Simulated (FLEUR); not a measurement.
## Mn3Si: parallel and opposed starts

A self-consistent run ends on one state, which hangs on the start. Several orders of Mn3Si are started in FLEUR and their energies compared.

Program: FLEUR MaX-R8.1. Level of theory: PBEsol; all-electron FLAPW, Dirac cores, scalar-relativistic bands. Results are calculated unless marked as measured.

### Step 1. Set-up

The structure is cubic, space group Fm-3m (No. 225). The conventional cell has a = 5.722 Å, b = 5.722 Å, c = 5.722 Å, α = 90.00°, β = 90.00°, γ = 90.00°. Nearest to Mn lie 8 Mn at 2.48 Å and 6 Si at 2.86 Å. Nearest to Mn lie 4 Si at 2.48 Å and 4 Mn at 2.48 Å. Nearest to Si lie 14 Mn at 2.48 to 2.86 Å. Farther neighbours are not listed.

### Step 2. Order 1, typed as ferro +++

The parallel start comes first: it shows whether parallel moments hold.

inpgen writes inp.xml from crystal.txt; cutoffs, mixing, functional, smearing and local orbitals are then set in the file. The k list default-1 (kpts.xml, not shown) is a Γ-centred 8×8×8 mesh; where the ranks do not divide the number of points, some are split in two of half the weight.

Input file inp.xml:

```
<?xml version="1.0" encoding="UTF-8" standalone="no"?>
<fleurInput fleurInputVersion="0.39">
   <comment>
      Mn3Si
   </comment>
   <calculationSetup>
      <cutoffs Kmax="3.6" Gmax="10.8" GmaxXC="10.8" numbands="0"/>
      <scfLoop itmax="90" minDistance="0.00002" maxIterBroyd="15" imix="Anderson" alpha="0.05" precondParam="0.0" spinf="2.0" sdNocoIR="T"/>
      <coreElectrons ctail="T" frcor="F" kcrel="0" coretail_lmax="0"/>
      <xcFunctional name="PBEs" relativisticCorrections="F"/>
      <magnetism jspins="2"/>
      <soc l_soc="F" theta="0.0" phi="0.0" spav="F"/>
      <expertModes spex="0" secvar="F"/>
      <geometryOptimization l_f="F" forcealpha="1.0" forcemix="BFGS" epsdisp="0.00001" epsforce="0.00001"/>
      <ldaU l_linMix="F" mixParam="0.05" spinf="1.0"/>
   </calculationSetup>
   <cell>
      <bzIntegration valenceElectrons="49.0" mode="hist" fermiSmearingEnergy="0.00183747">
         <kPointListSelection listName="default-1"/>
         <xi:include xmlns:xi="http://www.w3.org/2001/XInclude" href="kpts.xml"> </xi:include>
      </bzIntegration>
      <xi:include xmlns:xi="http://www.w3.org/2001/XInclude" href="sym.xml"> </xi:include>
      <bulkLattice scale="1.0">
         <bravaisMatrix>
            <row-1>    0.0000000000000000     5.4065064424806000     5.4065064424806000</row-1>
            <row-2>    5.4065064424806000     0.0000000000000000     5.4065064424806000</row-2>
            <row-3>    5.4065064424806000     5.4065064424806000     0.0000000000000000</row-3>
         </bravaisMatrix>
      </bulkLattice>
   </cell>
   <atomSpecies>
      <species name="Manganese 3.500" element="Mn" atomicNumber="25">
         <mtSphere radius="2.28" gridPoints="753" logIncrement="0.016"/>
         <atomicCutoffs lmax="8" lnonsphr="6"/>
         <electronConfig flipSpins="F">
            <coreConfig>(1s1/2) (2s1/2) (2p1/2) (2p3/2)</coreConfig>
            <valenceConfig>(3s1/2) (3p1/2) (3p3/2) (4s1/2) (3d3/2) (3d5/2)</valenceConfig>
            <stateOccupation state="(3d3/2)" spinUp="1.25" spinDown="0.75"/>
            <stateOccupation state="(3d5/2)" spinUp="3.0" spinDown="0.0"/>
         </electronConfig>
         <energyParameters s="4" p="4" d="3" f="4"/>
         <lo type="SCLO" l="0" n="3" eDeriv="0"/>
         <lo type="SCLO" l="1" n="3" eDeriv="0"/>
      </species>
      <species name="Silicon (Si)" element="Si" atomicNumber="14">
         <mtSphere radius="2.28" gridPoints="753" logIncrement="0.015"/>
         <atomicCutoffs lmax="8" lnonsphr="6"/>
         <electronConfig flipSpins="F">
            <coreConfig>(1s1/2) (2s1/2) (2p1/2) (2p3/2)</coreConfig>
            <valenceConfig>(3s1/2) (3p1/2) (3p3/2)</valenceConfig>
            <stateOccupation state="(3p1/2)" spinUp="0.333333" spinDown="0.333333"/>
            <stateOccupation state="(3p3/2)" spinUp="0.666667" spinDown="0.666667"/>
         </electronConfig>
         <energyParameters s="3" p="3" d="3" f="4"/>
      </species>
   </atomSpecies>
   <atomGroups>
      <atomGroup species="Manganese 3.500">
         <relPos label="                   1">1.000/2.000 1.000/2.000 1.000/2.000</relPos>
         <force calculate="T" relaxXYZ="TTT"/>
      </atomGroup>
      <atomGroup species="Manganese 3.500">
         <relPos label="                   2">1.000/4.000 1.000/4.000 1.000/4.000</relPos>
         <relPos label="                   3">-1.000/4.000 -1.000/4.000 -1.000/4.000</relPos>
         <force calculate="T" relaxXYZ="TTT"/>
      </atomGroup>
      <atomGroup species="Silicon (Si)">
         <relPos label="                   4">.0000000000 .0000000000 .0000000000</relPos>
         <force calculate="T" relaxXYZ="TTT"/>
      </atomGroup>
   </atomGroups>
   <output dos="F" band="F" slice="F">
      <bandDOS minEnergy="-.5*Htr" maxEnergy="0.5*Htr" sigma="0.015" storeEVData="T"/>
      <plotting iplot="0" polar="F">
         <plot TwoD="T" vec1="  1.0  0.0  0.0" vec2="  0.0  1.0  0.0" vec3="  0.0  0.0  1.0" zero="  0.0  0.0  0.0" file="plot"/>
      </plotting>
      <moessbauerParams electricFieldGradient="F" isomerShift="F" coreHyperfine="F" valenceHyperfine="F"/>
   </output>
</fleurInput>
```

Input file crystal.txt:

```
Mn3Si
&input film=F cartesian=F /
0.00000000000  2.86100000000  2.86100000000
2.86100000000  0.00000000000  2.86100000000
2.86100000000  2.86100000000  0.00000000000
1.8897261246
1.0 1.0 1.0

4
25 0.50000000000  0.50000000000  0.50000000000 : 3.500
25 0.25000000000  0.25000000000  0.25000000000 : 3.500
25 0.75000000000  0.75000000000  0.75000000000 : 3.500
14 0.00000000000  0.00000000000  0.00000000000

&kpt div1=8 div2=8 div3=8 gamma=T /
```

The run is started by

```bash
OMP_NUM_THREADS=1 inpgen -f crystal.txt > inpgen.log  # inp.xml is then edited as shown
OMP_NUM_THREADS=1 mpirun -n 4 fleur_MPI > fleur.log
```

The log of the run:

```text
Welcome to FLEUR        (www.flapw.de)
      MaX-Release 8.1          (www.max-centre.eu)

 ========== k-point set info ==========
 Selected k-point list: default-1
 k-point list type: mesh
 0 x 0 x 0
 Number of k points: 32

 ------------Calculation Setup---------------------------
 Number of MPI-tasks      :            4
 Number of PE/node        :            4
 Number of OMP-threads    :            1
 k-points in parallel     :            4
 pe's per k-point         :            1
 No of k-point loops      :            8
 Eigenvalue solver        :       lapack
 Number of basis functions:          286
 Approximate size of matrices (H+S) per k-point:         0.001 GB
 --------------------------------------------------------
 Iteration:     1   Distance:      24.77197851 me/bohr^3
 Iteration:     2   Distance:      23.64439003 me/bohr^3
 Iteration:     3   Distance:      21.68496390 me/bohr^3
 Iteration:     4   Distance:       8.48218957 me/bohr^3
 Iteration:     5   Distance:      13.95138906 me/bohr^3
 Iteration:     6   Distance:      13.27250192 me/bohr^3
 Iteration:     7   Distance:      13.54504080 me/bohr^3
 Iteration:     8   Distance:      13.35490180 me/bohr^3
 Iteration:     9   Distance:      12.95894535 me/bohr^3
 Iteration:    10   Distance:      12.94215274 me/bohr^3
[... 61 iterations left out ...]
 Iteration:    72   Distance:       0.01564782 me/bohr^3
 Iteration:    73   Distance:       0.01445140 me/bohr^3
 Iteration:    74   Distance:       0.00558175 me/bohr^3
 Iteration:    75   Distance:       0.00472714 me/bohr^3
 Iteration:    76   Distance:       0.00078857 me/bohr^3
 Iteration:    77   Distance:       0.00156493 me/bohr^3
 Iteration:    78   Distance:       0.00051911 me/bohr^3
 Iteration:    79   Distance:       0.00010112 me/bohr^3
 Iteration:    80   Distance:       0.00010795 me/bohr^3
 Iteration:    81   Distance:       0.00001925 me/bohr^3

 ********************************************************************
 Run finished successfully
 Stop message:
   all done
 ********************************************************************

--- out.xml (last complete iteration) ---
<iteration numberForCurrentRun="   81" overallNumber="   81">
         [... left out ...]
         <bandgap value="0.0000000000" units="eV"/>
         <sumValenceSingleParticleEnergies value="-31.9427496758" units="Htr"/>
         <FermiEnergy value="0.4008425701" units="Htr"/>
         <valenceDensity>
            <mtCharges spin="1">
               <mtCharge atomType="1" total="8.1940004" s="1.1885424" p="3.1857961" d="3.8006279" f="0.0161139"/>
               <mtCharge atomType="2" total="6.5041730" s="1.1528166" p="3.1720248" d="2.1636822" f="0.0123017"/>
               <mtCharge atomType="3" total="1.3105363" s="0.4955638" p="0.6839861" d="0.1130879" f="0.0142176"/>
            </mtCharges>
            <mtCharges spin="2">
               <mtCharge atomType="1" total="5.5688265" s="1.1607598" p="3.1639430" d="1.2231782" f="0.0170699"/>
               <mtCharge atomType="2" total="7.3472594" s="1.1606012" p="3.1846182" d="2.9910955" f="0.0089909"/>
               <mtCharge atomType="3" total="1.2692953" s="0.4698435" p="0.6528571" d="0.1263130" f="0.0162030"/>
            </mtCharges>
            <spinDependentCharge spin="1" total="25.0058952" interstitial="2.4930125" mtSpheres="22.5128827"/>
            <spinDependentCharge spin="2" total="23.9941048" interstitial="2.4614642" mtSpheres="21.5326406"/>
            <totalCharge value="48.9999999999"/>
         </valenceDensity>
         [... left out ...]
         <allElectronCharges>
            <spinDependentCharge spin="1" total="45.0058952" interstitial="2.4934419" mtSpheres="42.5124533"/>
            <spinDependentCharge spin="2" total="43.9941048" interstitial="2.4618925" mtSpheres="41.5322124"/>
            <totalCharge value="88.9999999884"/>
         </allElectronCharges>
         <magneticMomentsInMTSpheres units="muBohr">
            <globalMagMoment atomType="1" vec="0.00000   0.00000   2.62517"/>
            <localMagMoment atomType="1" vec="0.00000   0.00000   2.62517"/>
            <globalMagMoment atomType="2" vec="0.00000   0.00000  -0.84309"/>
            <localMagMoment atomType="2" vec="0.00000   0.00000  -0.84309"/>
            <globalMagMoment atomType="3" vec="0.00000   0.00000   0.04124"/>
            <localMagMoment atomType="3" vec="0.00000   0.00000   0.04124"/>
         </magneticMomentsInMTSpheres>
         <moessbauerParams unitsHFF="kG" unitsIS="e/bohr^3" unitsEFG="Htr/bohr^2">
         </moessbauerParams>
         <totalEnergy value="    -3762.2079403499" units="Htr">
            <sumOfEigenvalues value="    -2164.9403194143">
               <coreElectrons value="-2132.9975697385"/>
               <valenceElectrons value="-31.9427496758"/>
            </sumOfEigenvalues>
            <densityCoulombPotentialIntegral value="-5743.2419854246"/>
            <densityEffectivePotentialIntegral value="-5970.8775718932"/>
            <chargeDenXCDenIntegral value="-173.9280674002"/>
            <FockExchangeEnergyValence value="0.0000000000"/>
            <FockExchangeEnergyCore value="0.0000000000"/>
            <atomTypeDependentContributions atomType="1">
               <electronNucleiInteractionDifferentMTs value="1379.8359493210"/>
               <MadelungTerm value="-11.0931968472"/>
            </atomTypeDependentContributions>
            <atomTypeDependentContributions atomType="2">
               <electronNucleiInteractionDifferentMTs value="2760.5290551206"/>
               <MadelungTerm value="-21.2901681182"/>
            </atomTypeDependentContributions>
            <atomTypeDependentContributions atomType="3">
               <electronNucleiInteractionDifferentMTs value="343.1838293280"/>
               <MadelungTerm value="-6.6639339812"/>
            </atomTypeDependentContributions>
            <tkbTimesEntropy value="0.0007442773"/>
            <freeEnergy value="-3762.2086846272"/>
            <extrapolationTo0K value="-3762.2083124885"/>
         </totalEnergy>
         <densityConvergence units="me/bohr^3">
            <chargeDensity spin="1" distance="0.0000150015"/>
            <chargeDensity spin="2" distance="0.0000103104"/>
            <overallChargeDensity distance="0.0000170911"/>
            <spinDensity distance="0.0000192508"/>
         </densityConvergence>
      </iteration>
```

The job ended after 55 s (4 MPI ranks of Arm Neoverse V2, shared host; peak memory 0.24 GiB; 3.6 min of CPU time).

Spin moment in the muffin-tin sphere by atom:

```
atom  spin moment in the muffin-tin sphere (μB)
 Mn1                                       2.63
 Mn2                                      -0.84
 Mn3                                      -0.84
 Si4                                       0.04
```

Numbers from this step:

```yaml
free_energy: -102374.9137 eV
program_s_band_gap_on_this_mesh_in_a_metal_only_a_level_spacing: 0 eV
magnetization: 1.012 μB
final_state: ferrimagnetic
```

The typed pattern was not kept: a seeded moment turned or collapsed.

After 81 cycles the largest moment stands at 2.63 μB.

### Step 3. Start 2: antiferro q=(0,1/2,1/2) +-+-+-

Reversing part of the moments tests the sign of the couplings between them.

This order needs a doubled cell of 8 atoms. The mesh is halved along the doubled vector, so that both cells sample the same points. The k list default-1 (kpts.xml, not shown) is a Γ-centred 8×4×8 mesh.

inp.xml, as its differences from that of step 2:

```diff
@@ -17,3 +17,3 @@
    <cell>
-      <bzIntegration valenceElectrons="49.0" mode="hist" fermiSmearingEnergy="0.00183747">
+      <bzIntegration valenceElectrons="98.0" mode="hist" fermiSmearingEnergy="0.00183747">
          <kPointListSelection listName="default-1"/>
@@ -25,4 +25,4 @@
             <row-1>    0.0000000000000000     5.4065064424806000     5.4065064424806000</row-1>
-            <row-2>    5.4065064424806000     0.0000000000000000     5.4065064424806000</row-2>
-            <row-3>    5.4065064424806000     5.4065064424806000     0.0000000000000000</row-3>
+            <row-2>   10.8130128849611999     0.0000000000000000    10.8130128849611999</row-2>
+            <row-3>   10.8130128849611999     5.4065064424806000     5.4065064424806000</row-3>
          </bravaisMatrix>
@@ -39,2 +39,15 @@
             <stateOccupation state="(3d5/2)" spinUp="3.0" spinDown="0.0"/>
+         </electronConfig>
+         <energyParameters s="4" p="4" d="3" f="4"/>
+         <lo type="SCLO" l="0" n="3" eDeriv="0"/>
+         <lo type="SCLO" l="1" n="3" eDeriv="0"/>
+      </species>
+      <species name="Manganese -3.500" element="Mn" atomicNumber="25">
+         <mtSphere radius="2.28" gridPoints="753" logIncrement="0.016"/>
+         <atomicCutoffs lmax="8" lnonsphr="6"/>
+         <electronConfig flipSpins="F">
+            <coreConfig>(1s1/2) (2s1/2) (2p1/2) (2p3/2)</coreConfig>
+            <valenceConfig>(3s1/2) (3p1/2) (3p3/2) (4s1/2) (3d3/2) (3d5/2)</valenceConfig>
+            <stateOccupation state="(3d3/2)" spinUp="0.75" spinDown="1.25"/>
+            <stateOccupation state="(3d5/2)" spinUp="0.0" spinDown="3.0"/>
          </electronConfig>
@@ -58,3 +71,7 @@
       <atomGroup species="Manganese 3.500">
-         <relPos label="                   1">1.000/2.000 1.000/2.000 1.000/2.000</relPos>
+         <relPos label="                   1">1.000/2.000 .0000000000 1.000/2.000</relPos>
+         <force calculate="T" relaxXYZ="TTT"/>
+      </atomGroup>
+      <atomGroup species="Manganese -3.500">
+         <relPos label="                   2">1.000/2.000 1.000/2.000 1.000/2.000</relPos>
          <force calculate="T" relaxXYZ="TTT"/>
@@ -62,4 +79,9 @@
       <atomGroup species="Manganese 3.500">
-         <relPos label="                   2">1.000/4.000 1.000/4.000 1.000/4.000</relPos>
-         <relPos label="                   3">-1.000/4.000 -1.000/4.000 -1.000/4.000</relPos>
+         <relPos label="                   3">1.000/4.000 .0000000000 1.000/4.000</relPos>
+         <relPos label="                   5">-1.000/4.000 .0000000000 -1.000/4.000</relPos>
+         <force calculate="T" relaxXYZ="TTT"/>
+      </atomGroup>
+      <atomGroup species="Manganese -3.500">
+         <relPos label="                   4">1.000/4.000 1.000/2.000 1.000/4.000</relPos>
+         <relPos label="                   6">-1.000/4.000 1.000/2.000 -1.000/4.000</relPos>
          <force calculate="T" relaxXYZ="TTT"/>
@@ -67,3 +89,7 @@
       <atomGroup species="Silicon (Si)">
-         <relPos label="                   4">.0000000000 .0000000000 .0000000000</relPos>
+         <relPos label="                   7">.0000000000 .0000000000 .0000000000</relPos>
+         <force calculate="T" relaxXYZ="TTT"/>
+      </atomGroup>
+      <atomGroup species="Silicon (Si)">
+         <relPos label="                   8">.0000000000 1.000/2.000 .0000000000</relPos>
          <force calculate="T" relaxXYZ="TTT"/>
```

Input file crystal.txt:

```
Mn3Si
&input film=F cartesian=F /
0.00000000000  2.86100000000  2.86100000000
5.72200000000  0.00000000000  5.72200000000
5.72200000000  2.86100000000  2.86100000000
1.8897261246
1.0 1.0 1.0

8
25 0.50000000000  0.00000000000  0.50000000000 : 3.500
25 0.50000000000  0.50000000000  0.50000000000 : -3.500
25 0.25000000000  0.00000000000  0.25000000000 : 3.500
25 0.25000000000  0.50000000000  0.25000000000 : -3.500
25 0.75000000000  0.00000000000  0.75000000000 : 3.500
25 0.75000000000  0.50000000000  0.75000000000 : -3.500
14 0.00000000000  0.00000000000  0.00000000000
14 0.00000000000  0.50000000000  0.00000000000

&kpt div1=8 div2=4 div3=8 gamma=T /
```

The log of the run:

```text
[banner, memory and clock lines left out]
Welcome to FLEUR        (www.flapw.de)
      MaX-Release 8.1          (www.max-centre.eu)

 ========== k-point set info ==========
 Selected k-point list: default-1
 k-point list type: mesh
 8 x 4 x 8
 Number of k points: 132

 [... set-up left out ...]
 Iteration:     1   Distance:      24.43599528 me/bohr^3
 Iteration:     2   Distance:      23.21937469 me/bohr^3
 Iteration:     3   Distance:      14.57869357 me/bohr^3
 Iteration:     4   Distance:      10.66280826 me/bohr^3
 Iteration:     5   Distance:      11.08429021 me/bohr^3
 Iteration:     6   Distance:      13.45761790 me/bohr^3
 Iteration:     7   Distance:      15.57551525 me/bohr^3
 Iteration:     8   Distance:      16.07498813 me/bohr^3
[... lines left out ...]
[... 29 iterations left out ...]
[... lines left out ...]
 Iteration:    44   Distance:       0.00364858 me/bohr^3
 Iteration:    45   Distance:       0.00356745 me/bohr^3
 Iteration:    46   Distance:       0.00296553 me/bohr^3
 Iteration:    47   Distance:       0.00260368 me/bohr^3
 Iteration:    48   Distance:       0.00176322 me/bohr^3
 Iteration:    49   Distance:       0.00161416 me/bohr^3

--- out.xml (last complete iteration) ---
<iteration numberForCurrentRun="   49" overallNumber="   49">
         [... left out ...]
         <bandgap value="0.0206299237" units="eV"/>
         <sumValenceSingleParticleEnergies value="-63.9760934879" units="Htr"/>
         <FermiEnergy value="0.3933832403" units="Htr"/>
         [... left out ...]
         <magneticMomentsInMTSpheres units="muBohr">
            <globalMagMoment atomType="1" vec="0.00000   0.00000   2.25587"/>
            <globalMagMoment atomType="2" vec="0.00000   0.00000  -2.25587"/>
            <globalMagMoment atomType="3" vec="0.00000   0.00000   0.00085"/>
            <globalMagMoment atomType="4" vec="0.00000   0.00000  -0.00086"/>
            <globalMagMoment atomType="5" vec="0.00000   0.00000  -0.00194"/>
            <globalMagMoment atomType="6" vec="0.00000   0.00000   0.00194"/>
         </magneticMomentsInMTSpheres>
         [... left out ...]
         <totalEnergy value="    -7524.4103247164" units="Htr">
            <sumOfEigenvalues value="    -4330.2219699961">
               <coreElectrons value="-4266.2458765082"/>
               <valenceElectrons value="-63.9760934879"/>
            </sumOfEigenvalues>
         [... left out ...]
            <freeEnergy value="-7524.4129735589"/>
            <extrapolationTo0K value="-7524.4116491377"/>
         </totalEnergy>
         <densityConvergence units="me/bohr^3">
            <chargeDensity spin="1" distance="0.0008532197"/>
            <chargeDensity spin="2" distance="0.0008515730"/>
            <overallChargeDensity distance="0.0005484488"/>
            <spinDensity distance="0.0016141638"/>
         </densityConvergence>
      </iteration>
```

Run time: 12 min. Hardware: 4 MPI ranks; peak memory 0.8 GiB.

The run was cut off at its time limit.

After 49 cycles the density distance stands at 0.0016 me/bohr³, still falling.

[end of part 1 of 2]

[Logs and program files are shortened in this print: banners, set-up blocks, solver, clock and traceback lines can be left out without a mark of their own.]

[Logs are printed without paths, hosts, clocks, repeated set-up lines and the standing remarks that a program may print on its own settings, such as how far it seeks lower states.]

[Hosts, paths, dates, database ids (printed as entryN), source tags and the programs' standing remarks are cut or masked in the printed files.]

[Where a cell is said to come from a database of computed structures, the database is the Materials Project.]
